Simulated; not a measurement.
# Simulated STM of honeycomb BAs on Ti(0001), part 3 of 4

What would an STM show on honeycomb BAs on Ti(0001) at several biases?

Plane-wave DFT, PBE-D3(BJ), built-in PAW (the session's first sound run).

So far, work function, upper face (eV): step 2 (relaxing the slab) 4.49.

## Step 3: Band densities for the images (continued)

Level of this step: plane-wave DFT, PBE-D3(BJ), built-in PAW; Tersoff-Hamann images.

Band density in the ca plane at fractional y = 0.496, with atoms of Ti and As and B within 0.2 Å of it.

Ten steps, logarithmic in the rise over the least value, from '0' (0.0 Å⁻³) to '9' (1.2 Å⁻³), each cell a mean:
```
55555689865555666679875443333222222222222222
55555567655555555567765544433222222222222222
66555555555556555555556655543222222222222222
66555555555556655555556655543322222222222222
66555555555556655555555554443333222222222222
55555566655556555556655444444443322222222222
55555678765556655567875444434554322222222222
55555799976566655569986444410554332222222222
55555689865556655568986444423654322222222222
55555567655555555556764434344554322222222222
66555555555555555555554333334433322222222222
66555555555556555555554333333333222222222222
66555555555556555555554332223222222222222222
55555566655555555566654332222222222222222222
55555678765555555678864333332222222222222222
55555799975555666689975433332222222222222222
```
Columns run along c (16.0 Å, from fractional 0.32 to 0.93 of the cell), rows up along a (5.9 Å). Atoms in or near the plane, at fractional coordinates: Ti at (0.41, 0.00), Ti at (0.41, 0.50), Ti at (0.58, 0.01), Ti at (0.59, 0.50), As at (0.69, 0.50), B at (0.65, 0.80).

By hand: a state at energy E under a flat barrier decays with κ = 0.512 √(barrier in eV) Å⁻¹. For the window at +0.3 V the mean barrier is 4.47 − (+0.15) = 4.32 eV, so κ = 1.07 Å⁻¹ for states at the zone centre; the fit gives 1.15 Å⁻¹. It is larger, as for states with momentum along the surface, which decay faster.

Over the biases and setpoints the corrugation runs from 0.23 to 1.4 Å.

## Step 4: Another functional: hamiltonian.xc = "lda"

This step: plane-wave DFT, LDA, built-in PAW; Tersoff-Hamann images, but for the change named below.

The geometry is kept and the functional is LDA; other changes against the main runs: but for the change named below files and no dispersion term, which doesn't act on the electrons.

input.yaml

```yaml
crystal:
  lattice:
    - [5.8716522377, 0.0, 0.0]
    - [-2.9358261188, 5.085, 0.0]
    - [0.0, 0.0, 26.3269]
  atoms:
    - { symbol: Ti, position: [0.1666666667, 0.3333333333, 0.322863687] }
    - { symbol: Ti, position: [0.1666666667, 0.8333333333, 0.322863687] }
    - { symbol: Ti, position: [0.6666666667, 0.3333333333, 0.322863687] }
    - { symbol: Ti, position: [0.6666666667, 0.8333333333, 0.322863687] }
    - { symbol: Ti, position: [0.0, 0.0, 0.4118335239] }
    - { symbol: Ti, position: [0.0, 0.5, 0.4118335239] }
    - { symbol: Ti, position: [0.5, 0.0, 0.4118335239] }
    - { symbol: Ti, position: [0.5, 0.5, 0.4118335239] }
    - { symbol: Ti, position: [0.1703961585, 0.3312142662, 0.4996441417] }
    - { symbol: Ti, position: [0.1666666667, 0.8333333333, 0.4979388815] }
    - { symbol: Ti, position: [0.6687857338, 0.3391818922, 0.4996441417] }
    - { symbol: Ti, position: [0.6608181078, 0.8296038415, 0.4996441417] }
    - { symbol: Ti, position: [-0.0096040175, -0.0059438024, 0.5831795464] }
    - { symbol: Ti, position: [0.0059438024, 0.4963397849, 0.5831795464] }
    - { symbol: Ti, position: [0.5036602151, 0.0096040175, 0.5831795464] }
    - { symbol: Ti, position: [0.5, 0.5, 0.590292649] }
    - { symbol: As, position: [0.5, 0.5, 0.6948901013] }
    - { symbol: As, position: [0.8333333333, 0.1666666667, 0.6683386513] }
    - { symbol: As, position: [0.1666666667, 0.8333333333, 0.6696031522] }
    - { symbol: B, position: [0.4974801404, 0.7955405811, 0.6523382482] }
    - { symbol: B, position: [0.7980604407, 0.5025198596, 0.6523382482] }
    - { symbol: B, position: [0.2044594189, 0.2019395593, 0.6523382482] }
kpoints:
  mp_grid: { grid: [12, 12, 1] }
hamiltonian:
  xc: lda
scf:
  occupations: { method: fermi_dirac, width: 0.05 }
  convergence: { dr2_threshold: 1.0e-09 }
  n_extra_bands: 41
efield:
  axis: 3
  dipole_correction: true
  ramp_position: 0.97
  ramp_width: 0.06
output:
  band_densities: [{ e_range: [-1.0, 0] }, { e_range: [0, 1.0] }]
  write_potential: true
  write_density: true
  volumetric_format: npy
```

On the command line:

```
$ dft run input.yaml --threads 4 --pin off --max-ram 12288MiB --backend cpu --events-out ev --progress --plain --runs-dir out
```

Numbers of over 12 decimals in the logs are rounded to 6 here.

The program printed:

```text
[...]
Crystal: 22 atoms, lattice volume = 786.052 Å³
Basis set: ecut = 420 eV, 15267 PW (Γ)
Bands: 164, of which v1, the nominal top of the filled ones, is band 123 counted from 1 (122 counted from 0)
Symmetry: 3 space group operations
[...]
k-points: 26 of 144 (time reversal used)
[...]
SCF iter   1: F=—  HF=-53970.408407 eV  |F-HF|=—  |Δ(HF+E_count)|=         —  Δρ=5.97e-3  dr2=1.15e0  ethr=1.77e-3  p=-0.096 e·Å  D=-2.21e-2 V/Å  ΔV_dip=0.58 eV  dr2_dipole=2.37e-1  V_vac-E_F(+/−)=4.97/4.39 eV  ⟨swp⟩=9.2  Hψ=19402  notcnv=0  defer=123
[...]
SCF iter  12: F=-53970.347727 eV  HF=-53970.347727 eV  |F-HF|=1.46e-10  |Δ(HF+E_count)|=  3.71e-10  Δρ=1.25e-7  dr2=1.30e-10  ethr=1.00e-12  p=-0.015 e·Å  D=-3.45e-3 V/Å  ΔV_dip=0.09 eV  dr2_dipole=2.46e-12  V_vac-E_F(+/−)=4.74/4.65 eV  ⟨swp⟩=14.2  Hψ=13233  notcnv=0
SCF 1 converged in 12 iterations: F = -53970.347727 eV  dr2 = 1.30e-10
[...]
SCF converged after 12 iterations
Free energy (F): -53970.347727 eV
[...]
Internal energy: -53970.131738 eV  (E = F + TS)
E sigma→0 (E₀):  -53970.239732 eV
Entropy (-TS):   -0.215989 eV (-9.818 meV/atom)
Fermi energy:    3.228612 eV
Dipole field:    D = -0.003451 V/Å  (p = -0.014992 e·Å, saw-weighted, corrected)
Work function:   Φ+ = 4.7402 eV   Φ− = 4.6493 eV
[...]
--- Band table (eV; the first three rows and the last of 26) ---
  k-point 0: bands = [... 119 lower, 3.5012, 3.5166, 3.5166, 3.5641, 3.7901, 3.8167, 3.8755, 3.8755, ... 37 higher]
  k-point 1: bands = [... 119 lower, 3.4827, 3.4925, 3.4966, 3.5263, 3.7223, 3.7631, 3.8357, 3.8580, ... 37 higher]
  k-point 2: bands = [... 119 lower, 3.4207, 3.4270, 3.4313, 3.4386, 3.5356, 3.6628, 3.7219, 3.7281, ... 37 higher]
  k-point 25: bands = [... 119 lower, 2.7655, 2.7849, 2.8513, 2.8745, 2.9423, 2.9529, 3.1811, 3.2680, ... 37 higher]
--- Band densities, each state counted as filled ---
  window                                       electrons  max residual (eV)  cut levels
  e_range: [-1, 0]                             25.055556             2.4e-6           0
  e_range: [0, 1]                              33.722222             2.9e-4           0
```

It took 3.4 min on 4 threads of Arm Neoverse V1, shared host; peak memory 5 GiB; 14 min of CPU time.

Numbers from this step:

* energy at zero smearing: -53970.2397 eV
* work function, upper face: 4.740 eV
* work function, lower face: 4.649 eV
* dipole along the normal: -0.01499 e·Å
* decay constant at -1 V: 1.317 Å⁻¹
* decay constant at +1 V: 1.128 Å⁻¹
* step between the vacuum levels: 0.09087 eV

Tip height over the top atom over a1 and a2. Constant current at the density 9.887e-05 e/Å^3, sample bias -1 V.

Ten even steps from '0' (1.73 Å) to '9' (3.08 Å):
```
12233332200001221100
22344432100012222111
23444432111234443222
33444332224556654322
33443322356677765433
33333334567888775432
22222346788998876422
12222457899999875321
01123578999999865210
00124678999998764100
00135789999998652000
11246789999987531000
11246788998876421111
22245678887764221222
22235667776542222222
11124556554321222222
10012344432111222222
00012233221011222221
00012232210001222210
00123332210001122110
```
Columns: a1 from 0 to 0.95; rows upwards: a2 from 0 to 0.95.

Tip height over the top atom over a1 and a2. Constant current at the density 9.429e-05 e/Å^3, sample bias +1 V.

Ten even steps from '_' (2.25 Å) to '@' (2.86 Å):
```
..::----====----::..____....::::::::....
::--==========--..________..::::::......
----========--::..______..::::::::::..::
--==========--..____..::::------::::::::
--========--::....::--==++++====--::::::
----==----::::::::==++********==--::::::
::------::::::--++**##%%%%##**++--::....
..::::::::::--++**%%%%@@%%%%**++::..__..
........::--==**%%@@@@@@@@%%**==::______
......::::==**##%%@@@@@@%%##++--..______
......::--==**%%@@@@@@@@%%**==::______..
::::::::--++**%%%%@@%%%%**++::..__....::
::::::::--++**##%%%%##**++--::....::::--
--::::::::==++********==--::::::::------
--::....::--==++++====--::::::----====--
::..____..::::------::::::::----======--
::..______..::::::::::..::::--========--
..________..::::::......::----======--::
..____....::::::::......::::----------::
......::--------::........::::----::::..
```
Columns: a1 from 0 to 0.95; rows upwards: a2 from 0 to 0.95.

The work function comes to 4.74 eV, +0.27 eV from the first level.

## Step 5: Another functional: hamiltonian.xc = "r2scan"

This step: plane-wave DFT, r2SCAN, built-in PAW; Tersoff-Hamann images, but for the change named below.

The geometry is kept and the functional is r2SCAN; other changes against the main runs: but for the change named below files, cutoff 420 → 500 and no dispersion term, which doesn't act on the electrons.

Changes to input.yaml since step 4:

```diff
@@ -31,3 +31,3 @@
 hamiltonian:
-  xc: lda
+  xc: r2scan
 scf:
```

The program printed:

```text
[...]
Crystal: 22 atoms, lattice volume = 786.052 Å³
Basis set: ecut = 500 eV, 20029 PW (Γ), exchange–correlation on 180×180×800 points (64 copies of the dense FFT grid, shifted against one another)
Bands: 164, of which v1, the nominal top of the filled ones, is band 123 counted from 1 (122 counted from 0)
Symmetry: 3 space group operations
[...]
k-points: 26 of 144 (time reversal used)
[...]
SCF iter   1: F=—  HF=-55129.204429 eV  |F-HF|=—  |Δ(HF+E_count)|=         —  Δρ=1.10e-2  dr2=1.97e0  dr2_τ=3.86e-1  ethr=1.77e-3  p=-0.096 e·Å  D=-2.21e-2 V/Å  ΔV_dip=0.58 eV  dr2_dipole=4.30e-1  V_vac-E_F(+/−)=4.52/3.94 eV  ⟨swp⟩=8.9  Hψ=19443  notcnv=0  defer=183
[...]
SCF iter  13: F=-55129.557571 eV  HF=-55129.557571 eV  |F-HF|=4.22e-10  |Δ(HF+E_count)|=  2.47e-10  Δρ=1.64e-7  dr2=6.29e-10  dr2_τ=1.35e-11  ethr=1.00e-12  p=-0.004 e·Å  D=-8.93e-4 V/Å  ΔV_dip=0.02 eV  dr2_dipole=1.44e-10  V_vac-E_F(+/−)=4.62/4.59 eV  ⟨swp⟩=14.7  Hψ=16288  notcnv=0
SCF 1 converged in 13 iterations: F = -55129.557571 eV  dr2 = 6.29e-10
[...]
SCF converged after 13 iterations
Free energy (F): -55129.557571 eV
[...]
Internal energy: -55129.361968 eV  (E = F + TS)
E sigma→0 (E₀):  -55129.459769 eV
Entropy (-TS):   -0.195603 eV (-8.891 meV/atom)
Fermi energy:    3.428874 eV
Dipole field:    D = -0.000901 V/Å  (p = -0.003913 e·Å, saw-weighted, corrected)
Work function:   Φ+ = 4.6165 eV   Φ− = 4.5928 eV
[...]
--- Band table (eV; the first three rows and the last of 26) ---
  k-point 0: bands = [... 119 lower, 3.6883, 3.6980, 3.6980, 3.7184, 3.8495, 4.1278, 4.1753, 4.1753, ... 37 higher]
  k-point 1: bands = [... 119 lower, 3.6700, 3.6727, 3.6795, 3.6828, 3.8014, 4.0725, 4.1350, 4.1495, ... 37 higher]
  k-point 2: bands = [... 119 lower, 3.5199, 3.6232, 3.6258, 3.6318, 3.7284, 3.9315, 3.9924, 4.0102, ... 37 higher]
  k-point 25: bands = [... 119 lower, 2.9344, 2.9525, 3.0029, 3.0675, 3.1287, 3.1405, 3.3394, 3.4901, ... 37 higher]
--- Band densities, each state counted as filled ---
  window                                       electrons  max residual (eV)  cut levels
  e_range: [-1, 0]                             22.375000             3.3e-6           0
  e_range: [0, 1]                              30.458333             4.9e-4           0
```

It took 6.4 min on 4 threads; peak memory 7.5 GiB; 25 min of CPU time.

Numbers from this step:

* energy at zero smearing: -55129.4598 eV
* work function, upper face: 4.617 eV
* work function, lower face: 4.593 eV
* dipole along the normal: -0.003913 e·Å
* decay constant at -1 V: 1.313 Å⁻¹
* decay constant at +1 V: 1.126 Å⁻¹
* step between the vacuum levels: 0.02372 eV

Tip height over the top atom over a1 and a2. Constant current at the density 7.026e-05 e/Å^3, sample bias -1 V.

Ten even steps from '0' (1.72 Å) to '9' (3.06 Å):
```
01233333321000112221100
12334443321000122221111
23344443221012233332112
33444443211234444443222
33444433223455666544333
33444333335667776654333
33333333456778887664333
33333334567888888764322
22222345788999988764322
11222456789999988754211
01123567899999987653100
00124578999999987642000
01134678999999876531000
11235678999998865321001
12245678899987754211111
22345678888876543222222
22235667777765432222222
22234566666554322223322
21123455555432222233322
10012334443211122233221
00012233322101122222211
00012333321000122222110
01123333321000112222100
```
Columns: a1 from 0 to 0.978; rows upwards: a2 from 0 to 0.978.

Tip height over the top atom over a1 and a2. Constant current at the density 8.073e-05 e/Å^3, sample bias +1 V.

Ten even steps from '_' (2.23 Å) to '@' (2.86 Å):
```
..::::----====----::::........::::----::::....
::::--==========--::..______....::::::::::..::
::--====++++====--::________....::::::::..::::
--====++++++==--::..______....::::::::::::::--
--====++++====--::______..::--------::::::::--
--==========--::......::--==++++====--::::::--
--========--::::..::--==++******++==--::::::--
----------::::::--==++**########**++--::..::::
::::----::::::--==**##%%%%%%%%##**++--......::
..::::::::::--==**##%%@@@@@@%%##**==::..__....
....::::::::==++##%%@@@@@@@@%%##++--..______..
......::::--++**%%@@@@@@@@@@%%**==::________..
::::::::::==++##%%@@@@@@@@%%##++--..______....
::::::::--==++##%%%%@@@@%%##**==::..__....::::
--::::::--==++**##%%%%%%##**==--......::::----
--::::::::--++****####**++==--::::::::--------
--::....::--==++++++++++==--::::::----======--
--::..__..::----======--::::::::----========--
::..______..::::----::::::::::----==========--
::..________..::::::::::..::::--==========--::
....______..::::::::::....::::--========----::
........::::::--::::::....::::----====----::..
....::::----------::::......::::--------::::..
```
Columns: a1 from 0 to 0.978; rows upwards: a2 from 0 to 0.978.

The work function comes to 4.62 eV, +0.14 eV from the first level.

## Step 6: The same run with other settings

This step: plane-wave DFT, PBE-D3(BJ), built-in PAW; Tersoff-Hamann images.

A run with a changed input: it repeats the earlier run that gave the images with kpoints.mp_grid.grid from [12, 12, 1] to [3, 3, 1]; its output block differs too.

Changes to input.yaml since step 5:

```diff
@@ -29,5 +29,6 @@
 kpoints:
-  mp_grid: { grid: [12, 12, 1] }
+  mp_grid: { grid: [3, 3, 1] }
 hamiltonian:
-  xc: r2scan
+  xc: pbe
+  dispersion: d3bj
 scf:
```

The program printed:

```text
[...]
Crystal: 22 atoms, lattice volume = 786.052 Å³
Basis set: ecut = 420 eV, 15267 PW (Γ)
Bands: 164, of which v1, the nominal top of the filled ones, is band 123 counted from 1 (122 counted from 0)
Symmetry: 3 space group operations
[...]
k-points: 3 of 9 (time reversal used)
[...]
SCF iter   1: F=—  HF=-55036.859192 eV  |F-HF|=—  |Δ(HF+E_count)|=         —  Δρ=5.28e-3  dr2=1.82e0  ethr=1.77e-3  p=-0.096 e·Å  D=-2.21e-2 V/Å  ΔV_dip=0.58 eV  dr2_dipole=1.02e0  V_vac-E_F(+/−)=4.64/4.06 eV  ⟨swp⟩=9.3  Hψ=2307  notcnv=0  defer=19
[...]
SCF iter  12: F=-55036.811593 eV  HF=-55036.811593 eV  |F-HF|=1.72e-9  |Δ(HF+E_count)|=   7.53e-9  Δρ=3.72e-7  dr2=8.71e-10  ethr=1.00e-12  p=0.006 e·Å  D=1.43e-3 V/Å  ΔV_dip=-0.04 eV  dr2_dipole=6.98e-14  V_vac-E_F(+/−)=4.44/4.48 eV  ⟨swp⟩=13.0  Hψ=2298  notcnv=0
SCF 1 converged in 12 iterations: F = -55036.811593 eV  dr2 = 8.71e-10
[...]
SCF converged after 12 iterations
Free energy (F): -55036.811593 eV
[...]
Internal energy: -55036.545421 eV  (E = F + TS)
E sigma→0 (E₀):  -55036.678507 eV
Entropy (-TS):   -0.266171 eV (-12.099 meV/atom)
Fermi energy:    3.513510 eV
Dipole field:    D = 0.001435 V/Å  (p = 0.006232 e·Å, saw-weighted, corrected)
Work function:   Φ+ = 4.4382 eV   Φ− = 4.4760 eV
[...]
--- Band table (eV) ---
  k-point 0: bands = [... 119 lower, 3.7577, 3.7712, 3.7712, 3.8207, 4.0197, 4.0808, 4.1552, 4.1552, ... 37 higher]
  k-point 1: bands = [... 119 lower, 3.2830, 3.4493, 3.4720, 3.5275, 3.5341, 3.6325, 3.6965, 3.7119, ... 37 higher]
  k-point 2: bands = [... 119 lower, 3.0211, 3.0414, 3.1070, 3.1310, 3.2012, 3.2064, 3.4274, 3.5291, ... 37 higher]
--- Band densities, each state counted as filled ---
  window                                       electrons  max residual (eV)  cut levels
  e_range: [-1, 0]                             22.666667             7.8e-7           0
  e_range: [0, 1]                              34.222222             1.2e-4           0
```

The job ended after 22 s (4 threads; peak memory 1.9 GiB; 87 s of CPU time).

```tsv
quantity	this run	earlier run	difference
work function, upper face (eV)	4.438	4.474	-0.036
dipole along the normal (e·Å)	0.006232	-7.31e-4	0.0070
decay constant at -1 V (Å⁻¹)	1.281	1.277	0.0041
corrugation at -1 V, setpoint from 2.5 Å (Å)	1.546	1.428	0.12
decay constant at +1 V (Å⁻¹)	1.107	1.083	0.024
corrugation at +1 V, setpoint from 2.5 Å (Å)	0.5893	0.6299	-0.041
```

What moves beyond 0.01 in its unit (for the dipole 0.5 % and 5e-5 e·Å, for corrugations under 0.1 Å a tenth of their size): dipole along the normal (+0.00696 e·Å), corrugation at -1 V, setpoint from 2.5 Å (+0.118 Å), corrugation at +1 V, setpoint from 2.5 Å (-0.0406 Å), work function, upper face (-0.0359 eV) and decay constant at +1 V (+0.0237 Å⁻¹).

The change shows in the results, which are not taken further.

(Continued in part 4 of 4.)

[Logs are printed without paths, hosts, clocks, repeated set-up lines and the standing remarks that a program may print on its own settings, such as how far it seeks lower states.]

[Hosts, paths, dates, database ids (printed as entryN), source tags and the programs' standing remarks are cut or masked in the printed files.]
